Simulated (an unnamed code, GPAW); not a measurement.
# Na/Al(111): converging a work function, part 2 of 3

Wanted: a convergence study on the slab Na/Al(111).

GPAW 26.7.0 and the unnamed code; unnamed-code plane waves; slab in vacuum with a dipole correction, relaxation; PAW set soft_1 (the session's first sound run).

So far, upper work function (eV): step 2 (relaxing the atoms) 2.03.

### 3. The slab's potential

The work function is the vacuum plateau of the electrostatic potential less the Fermi level; a dipole layer lets the two faces have plateaus of their own.

This step: GPAW, PAW setups; slab in vacuum (GPAW 26.7.0).

File run.py:

```python
import json
import numpy as np
from ase import Atoms
from gpaw import GPAW, PW

slab = Atoms(
    ['Al', 'Al', 'Al', 'Al', 'Al', 'Al', 'Al', 'Al', 'Al', 'Al', 'Al', 'Al', 'Al', 'Al', 'Al', 'Al', 'Na'],
    positions=[
        [0.00000, 0.00000, 7.00000],
        [1.43189, 0.82670, 9.33827],
        [2.86378, 1.65341, 11.66492],
        [0.00000, 0.00000, 14.10573],
        [1.43189, 2.48011, 7.00000],
        [2.86378, 3.30681, 9.33827],
        [4.28778, 4.13807, 11.66186],
        [1.41758, 2.48837, 13.99290],
        [2.86378, 0.00000, 7.00000],
        [4.29567, 0.82670, 9.33827],
        [5.72756, 1.64429, 11.66186],
        [2.86378, -0.01653, 13.99290],
        [4.29567, 2.48011, 7.00000],
        [5.72756, 3.30681, 9.33827],
        [7.16735, 4.13807, 11.66186],
        [4.30999, 2.48837, 13.99290],
        [2.86378, 1.65341, 16.61288]],
    cell=[[5.72756, 0.0, 0.0], [2.86378, 4.96022, 0.0], [0.0, 0.0, 23.53422]],
    pbc=[True, True, False])

slab.calc = GPAW(mode=PW(400), xc='PBE', kpts={'size': (7, 7, 1), 'gamma': True},
                 occupations={'name': 'fermi-dirac', 'width': 0.1}, nbands='200%',
                 convergence={'density': 1e-05}, maxiter=200,
                 poissonsolver={'dipolelayer': 'xy'},
                 symmetry={'tolerance': 1e-3}, txt='slab.txt')
result = {}
energy = slab.get_potential_energy()
fermi = slab.calc.get_fermi_level()
v = slab.calc.get_electrostatic_potential().mean((0, 1)) - fermi
n = slab.calc.get_pseudo_density().mean((0, 1))
L = slab.cell[2, 2]
z = np.arange(len(v)) * L / len(v)
low, high = slab.positions[:, 2].min(), slab.positions[:, 2].max()
below, above = np.interp([low - 4.8, high + 4.8], z, v)
slopes = [np.interp(x, z, np.gradient(v, z)) for x in (low - 4.8, high + 4.8)]
eps = np.array([[slab.calc.get_eigenvalues(k, s) for k in range(len(slab.calc.get_ibz_k_points()))]
                for s in range(slab.calc.get_number_of_spins())]) - fermi
top, bottom = eps[eps < 0].max(), eps[eps > 0].min()
dipole = slab.get_dipole_moment()[2]
print(f'energy {energy:.4f} eV, Fermi level {fermi:.4f} eV, dipole {dipole:.5f} e A')
print(f'potential 4.8 A off the faces, from the Fermi level: lower {below:.4f} eV, upper {above:.4f} eV')
print(f'slope of the potential there: lower {slopes[0]:.5f}, upper {slopes[1]:.5f} eV/A')
print(f'nearest levels on the mesh: {top:.4f} and {bottom:.4f} eV')
print('magnetic moment', round(slab.get_magnetic_moment(), 3))
result.update(energy=energy, fermi=fermi, dipole=dipole, below=below, above=above, slopes=slopes, edges=[top, bottom],
              z=z.tolist(), v=v.tolist(), n=n.tolist(), positions=slab.positions.tolist(),
              forces=slab.get_forces(apply_constraint=False).tolist(), moments=slab.get_magnetic_moments().tolist())
json.dump(result, open('result.json', 'w'))
```

Run with:

```bash
$ OMP_NUM_THREADS=1 OPENBLAS_NUM_THREADS=1 python run.py
```

The log of the run:

```text
energy -58.2069 eV, Fermi level 1.2134 eV, dipole 0.31991 e A
potential 4.8 A off the faces, from the Fermi level: lower 4.0667 eV, upper 2.0274 eV
slope of the potential there: lower -0.00084, upper 0.00314 eV/A
nearest levels on the mesh: -0.0265 and 0.0068 eV
magnetic moment 0.0
```

Numbers from this step:

* dipole along the normal: 0.3199 e·Å
* levels nearest the Fermi level on the mesh: -0.02648, 0.006805 eV from the Fermi level
* upper work function: 2.027 eV
* lower work function: 4.067 eV

The electrostatic potential energy of an electron (without an applied field's), less the Fermi level, planar mean oscillates, so the rows of the table below give means over windows of 1 Å about each position, cut where the curve ends. Its maxima inside the range that stand out by 2 % of the span (Å: eV): 1.6: 4.07, 8.2: -0.490, 10.5: -0.543, 12.8: -0.387, 15.7: 2.25. Its minima: 7.0: -15.8, 9.4: -16.0, 11.7: -16.0, 14.0: -15.6, 16.7: 0.00789.

Electrostatic potential energy of an electron (without an applied field's), less the Fermi level, planar mean against z; means over each step:

z (Å), electrostatic potential energy of an electron (without an applied field's), less the Fermi level, planar mean (eV) and a bar from the least value:
```
        0        3.7 #############################
        1        4.1 ##############################
        2        4.1 ##############################
        3        4.1 ##############################
        4        4.0 ##############################
        5        3.6 #############################
        6       -0.8 #####################
        7      -12.6 
        8       -2.3 ##################
        9      -10.4 ####
       10       -5.8 ############
       11       -5.8 ############
       12      -10.4 ####
       13       -2.2 ###################
       14      -12.5 
       15       -1.2 ####################
       16        1.5 #########################
       17        0.5 ########################
       18        1.6 ##########################
       19        1.9 ##########################
       20        2.0 ##########################
       21        2.0 ##########################
       22        2.0 ##########################
       23        2.1 ###########################
```

Pseudo valence density, planar mean against z:

```csv
z (Å),"pseudo valence density, planar mean (e/Å³)"
0.00,0
0.63,7.0e-7
1.26,4.0e-7
1.89,5.6e-6
2.52,2.5e-5
3.15,1.2e-4
3.78,5.8e-4
4.41,0.00285
5.04,0.0138
5.67,0.0579
6.30,0.160
6.93,0.148
7.56,0.197
8.19,0.176
8.83,0.201
9.46,0.149
10.09,0.193
10.72,0.183
11.35,0.184
11.98,0.184
12.61,0.179
13.24,0.185
13.87,0.157
14.50,0.188
15.13,0.101
15.76,0.0455
16.39,0.227
17.02,0.111
17.65,0.00743
18.28,0.00275
18.91,0.00123
19.54,5.1e-4
20.17,2.0e-4
20.80,7.9e-5
21.43,2.8e-5
22.06,1.0e-5
22.69,2.7e-6
23.32,1.3e-6
```

Force by atom:

```csv
atom,x (eV/Å),y (eV/Å),z (eV/Å),size
Al1,0.0000,0.0000,-0.0476,0.0476
Al2,0.0077,0.0044,0.0415,0.0425
Al3,0.0000,0.0000,0.0044,0.0044
Al4,0.0000,0.0000,0.0064,0.0064
Al5,-0.0038,0.0022,-0.0550,0.0551
Al6,0.0000,-0.0089,0.0415,0.0425
Al7,-0.0002,0.0001,0.0002,0.0003
Al8,0.0004,-0.0002,0.0067,0.0067
Al9,0.0000,-0.0044,-0.0550,0.0551
Al10,-0.0077,0.0044,0.0415,0.0425
Al11,0.0000,-0.0002,0.0002,0.0003
Al12,0.0000,0.0005,0.0067,0.0067
Al13,0.0038,0.0022,-0.0550,0.0551
Al14,0.0000,0.0000,0.0604,0.0604
Al15,0.0002,0.0001,0.0002,0.0003
Al16,-0.0004,-0.0002,0.0067,0.0067
Na17,0.0000,0.0000,-0.0029,0.0029
```

The potential is flat to 0.003 eV/Å where it is read, so the vacuum is wide enough. The geometry is the other program's minimum; here the largest force on a free atom is 0.0067 eV/Å.

### 4. Cutoff 200

The cutoff limits how sharply the smooth valence waves can vary, which tells mostly near the atoms.

Changes to run.py since step 3:

```diff
@@ -28,3 +28,3 @@
 
-slab.calc = GPAW(mode=PW(400), xc='PBE', kpts={'size': (7, 7, 1), 'gamma': True},
+slab.calc = GPAW(mode=PW(200), xc='PBE', kpts={'size': (7, 7, 1), 'gamma': True},
                  occupations={'name': 'fermi-dirac', 'width': 0.1}, nbands='200%',
```

The log of the run:

```text
energy -58.0176 eV, Fermi level 1.2122 eV, dipole 0.31893 e A
potential 4.8 A off the faces, from the Fermi level: lower 4.0653 eV, upper 2.0329 eV
slope of the potential there: lower -0.00083, upper 0.00309 eV/A
nearest levels on the mesh: -0.0260 and 0.0068 eV
magnetic moment 0.0
```

The run finished. A setting was moved off its sound value on purpose, so it serves as a test and not as the result.

The fault put into the input: a cutoff under that of the base run: the energy of the cell lies 0.19 eV from the base value (ecut = 200).

The two runs compared:

```csv
quantity,this run,sound run,difference
dipole along the normal (e·Å),0.31893,0.31991,-9.9e-4
upper work function (eV),2.0329,2.0274,0.00545
lower work function (eV),4.0653,4.0667,-0.00141
```

### 5. Cutoff 300

The cutoff limits how sharply the smooth valence waves can vary, which tells mostly near the atoms.

Changes to run.py since step 4:

```diff
@@ -28,3 +28,3 @@
 
-slab.calc = GPAW(mode=PW(200), xc='PBE', kpts={'size': (7, 7, 1), 'gamma': True},
+slab.calc = GPAW(mode=PW(300), xc='PBE', kpts={'size': (7, 7, 1), 'gamma': True},
                  occupations={'name': 'fermi-dirac', 'width': 0.1}, nbands='200%',
```

The log of the run:

```text
energy -58.1759 eV, Fermi level 1.2130 eV, dipole 0.31963 e A
potential 4.8 A off the faces, from the Fermi level: lower 4.0662 eV, upper 2.0287 eV
slope of the potential there: lower -0.00084, upper 0.00308 eV/A
nearest levels on the mesh: -0.0265 and 0.0068 eV
magnetic moment 0.0
```

The run finished. A setting was moved off its sound value on purpose, so it serves as a test and not as the result.

The fault put into the input: a cutoff under that of the base run: the energy of the cell lies 0.031 eV from the base value (ecut = 300).

The two runs compared:

```csv
quantity,this run,sound run,difference
dipole along the normal (e·Å),0.31963,0.31991,-2.8e-4
upper work function (eV),2.0287,2.0274,0.00132
lower work function (eV),4.0662,4.0667,-4.4e-4
```

### 6. Cutoff 700: ecut = 700

The cutoff limits how sharply the smooth valence waves can vary, which tells mostly near the atoms.

Changes to run.py since step 5:

```diff
@@ -28,3 +28,3 @@
 
-slab.calc = GPAW(mode=PW(300), xc='PBE', kpts={'size': (7, 7, 1), 'gamma': True},
+slab.calc = GPAW(mode=PW(700), xc='PBE', kpts={'size': (7, 7, 1), 'gamma': True},
                  occupations={'name': 'fermi-dirac', 'width': 0.1}, nbands='200%',
```

The log of the run:

```text
energy -58.2178 eV, Fermi level 1.2134 eV, dipole 0.32009 e A
potential 4.8 A off the faces, from the Fermi level: lower 4.0666 eV, upper 2.0263 eV
slope of the potential there: lower -0.00083, upper 0.00307 eV/A
nearest levels on the mesh: -0.0265 and 0.0068 eV
magnetic moment 0.0
```

This step gave:

* dipole along the normal: 0.3201 e·Å
* levels nearest the Fermi level on the mesh: -0.02651, 0.006808 eV from the Fermi level
* upper work function: 2.026 eV

The electrostatic potential energy of an electron (without an applied field's), less the Fermi level, planar mean oscillates, so the rows of the table below give means over windows of 1 Å about each position, cut where the curve ends. Its maxima inside the range that stand out by 2 % of the span (Å: eV): 0.6: 4.07, 8.2: -0.481, 10.5: -0.569, 12.8: -0.381, 15.6: 2.24. Its minima: 7.0: -15.8, 9.3: -16.0, 11.7: -15.9, 14.1: -15.7, 16.7: 0.00723.

The electrostatic potential energy of an electron (without an applied field's), less the Fermi level, planar mean by z; means over each step:

z (Å), electrostatic potential energy of an electron (without an applied field's), less the Fermi level, planar mean (eV) and a bar from the least value:
```
        0        3.7 #############################
        1        4.1 ##############################
        2        4.1 ##############################
        3        4.1 ##############################
        4        4.0 ##############################
        5        3.6 #############################
        6       -0.8 #####################
        7      -12.6 
        8       -2.3 ##################
        9      -10.4 ####
       10       -5.8 ############
       11       -5.8 ############
       12      -10.4 ####
       13       -2.1 ###################
       14      -12.5 
       15       -1.2 ####################
       16        1.5 #########################
       17        0.5 ########################
       18        1.6 ##########################
       19        1.9 ##########################
       20        2.0 ##########################
       21        2.0 ##########################
       22        2.0 ##########################
       23        2.2 ###########################
```

The pseudo valence density, planar mean oscillates, so the rows of the table below give means over windows of 1 Å about each position, cut where the curve ends. Its maxima inside the range that stand out by 2 % of the span (Å: e/Å³): 6.5: 0.189, 7.5: 0.198, 8.8: 0.201, 9.8: 0.199, 11.1: 0.200, 12.3: 0.198, 13.6: 0.196, 14.4: 0.186, 16.7: 0.300. Its minima: 7.0: 0.145, 8.2: 0.176, 9.3: 0.140, 10.5: 0.180, 11.6: 0.143, 12.9: 0.173, 14.1: 0.145, 15.9: 0.0457.

Pseudo valence density, planar mean against z; means over each step:

z (Å), pseudo valence density, planar mean (e/Å³) and a bar:
```
        2      0.000 
        3      0.000 
        4      0.001 
        5      0.016 ###
        6      0.109 ##################
        7      0.172 ############################
        8      0.184 #############################
        9      0.176 ############################
       10      0.187 ##############################
       11      0.186 ##############################
       12      0.176 ############################
       13      0.181 #############################
       14      0.171 ###########################
       15      0.122 ####################
       16      0.104 #################
       17      0.145 #######################
       18      0.005 #
       19      0.001 
       20      0.000 
       21      0.000 
       22      0.000
```

Force by atom:

```csv
atom,x (eV/Å),y (eV/Å),z (eV/Å),size
Al1,0.0000,0.0000,-0.0474,0.0474
Al2,0.0077,0.0044,0.0415,0.0425
Al3,0.0000,0.0000,0.0044,0.0044
Al4,0.0000,0.0000,0.0061,0.0061
Al5,-0.0038,0.0022,-0.0547,0.0549
Al6,0.0000,-0.0089,0.0415,0.0425
Al7,-0.0002,0.0001,0.0002,0.0003
Al8,0.0004,-0.0002,0.0065,0.0065
Al9,0.0000,-0.0044,-0.0547,0.0549
Al10,-0.0077,0.0044,0.0415,0.0425
Al11,0.0000,-0.0002,0.0002,0.0003
Al12,0.0000,0.0005,0.0065,0.0065
Al13,0.0038,0.0022,-0.0547,0.0549
Al14,0.0000,0.0000,0.0603,0.0603
Al15,0.0002,0.0001,0.0002,0.0003
Al16,-0.0004,-0.0002,0.0065,0.0065
Na17,0.0000,0.0000,-0.0028,0.0028
```

The upper face's work function is 2.026 eV, against 2.027 eV in the first plane-wave PBE run at this geometry.

### 7. K mesh 2×2

The mesh in the plane samples the bands: a metal's Fermi level needs it dense, and band edges must lie on it.

Changes to run.py since step 6:

```diff
@@ -28,3 +28,3 @@
 
-slab.calc = GPAW(mode=PW(700), xc='PBE', kpts={'size': (7, 7, 1), 'gamma': True},
+slab.calc = GPAW(mode=PW(400), xc='PBE', kpts={'size': (2, 2, 1), 'gamma': True},
                  occupations={'name': 'fermi-dirac', 'width': 0.1}, nbands='200%',
```

The log of the run:

```text
energy -55.6375 eV, Fermi level 1.3567 eV, dipole 0.24079 e A
potential 4.8 A off the faces, from the Fermi level: lower 3.7170 eV, upper 2.1779 eV
slope of the potential there: lower -0.00147, upper 0.01062 eV/A
nearest levels on the mesh: -0.0547 and 0.0624 eV
magnetic moment 0.0
```

The run finished with changed settings (kpts = [2, 2]); it serves as a test.

Side by side:

```csv
quantity,this run,sound run,difference
dipole along the normal (e·Å),0.24079,0.31991,-0.0791
upper work function (eV),2.1779,2.0274,0.151
lower work function (eV),3.7170,4.0667,-0.350
```

One result that differs is the dipole along the normal, 0.241 e·Å against 0.320 e·Å.

### 8. K mesh 4×4

The mesh in the plane samples the bands: a metal's Fermi level needs it dense, and band edges must lie on it.

Changes to run.py since step 7:

```diff
@@ -28,3 +28,3 @@
 
-slab.calc = GPAW(mode=PW(400), xc='PBE', kpts={'size': (2, 2, 1), 'gamma': True},
+slab.calc = GPAW(mode=PW(400), xc='PBE', kpts={'size': (4, 4, 1), 'gamma': True},
                  occupations={'name': 'fermi-dirac', 'width': 0.1}, nbands='200%',
```

The log of the run:

```text
energy -58.3276 eV, Fermi level 1.2027 eV, dipole 0.32459 e A
potential 4.8 A off the faces, from the Fermi level: lower 4.0534 eV, upper 1.9840 eV
slope of the potential there: lower -0.00078, upper 0.00373 eV/A
nearest levels on the mesh: -0.0594 and 0.0846 eV
magnetic moment 0.0
```

The run finished with changed settings (kpts = [4, 4]); it serves as a test.

The two runs compared:

```csv
quantity,this run,sound run,difference
dipole along the normal (e·Å),0.32459,0.31991,0.00468
upper work function (eV),1.9840,2.0274,-0.0434
lower work function (eV),4.0534,4.0667,-0.0132
```

One result that differs is the upper work function, 1.98 eV against 2.03 eV.

### 9. K mesh 10×10: kpts = [10, 10]

The mesh in the plane samples the bands: a metal's Fermi level needs it dense, and band edges must lie on it.

Changes to run.py since step 8:

```diff
@@ -28,3 +28,3 @@
 
-slab.calc = GPAW(mode=PW(400), xc='PBE', kpts={'size': (4, 4, 1), 'gamma': True},
+slab.calc = GPAW(mode=PW(400), xc='PBE', kpts={'size': (10, 10, 1), 'gamma': True},
                  occupations={'name': 'fermi-dirac', 'width': 0.1}, nbands='200%',
```

The log of the run:

```text
energy -58.2681 eV, Fermi level 1.2297 eV, dipole 0.31849 e A
potential 4.8 A off the faces, from the Fermi level: lower 4.0455 eV, upper 2.0152 eV
slope of the potential there: lower -0.00084, upper 0.00323 eV/A
nearest levels on the mesh: -0.0076 and 0.0189 eV
magnetic moment 0.0
```

This step gave:

| Quantity | Value |
| --- | --- |
| dipole along the normal | 0.3185 e·Å |
| levels nearest the Fermi level on the mesh | -0.007630, 0.01892 eV from the Fermi level |
| upper work function | 2.015 eV |
| lower work function | 4.045 eV |

The upper face's work function is 2.015 eV, against 2.027 eV in the first plane-wave PBE run at this geometry.

(Continued in part 3 of 3.)

[Logs are printed without paths, hosts, clocks, repeated set-up lines and the standing remarks that a program may print on its own settings, such as how far it seeks lower states.]

[Hosts, paths, dates, database ids (printed as entryN), source tags and the programs' standing remarks are cut or masked in the printed files.]
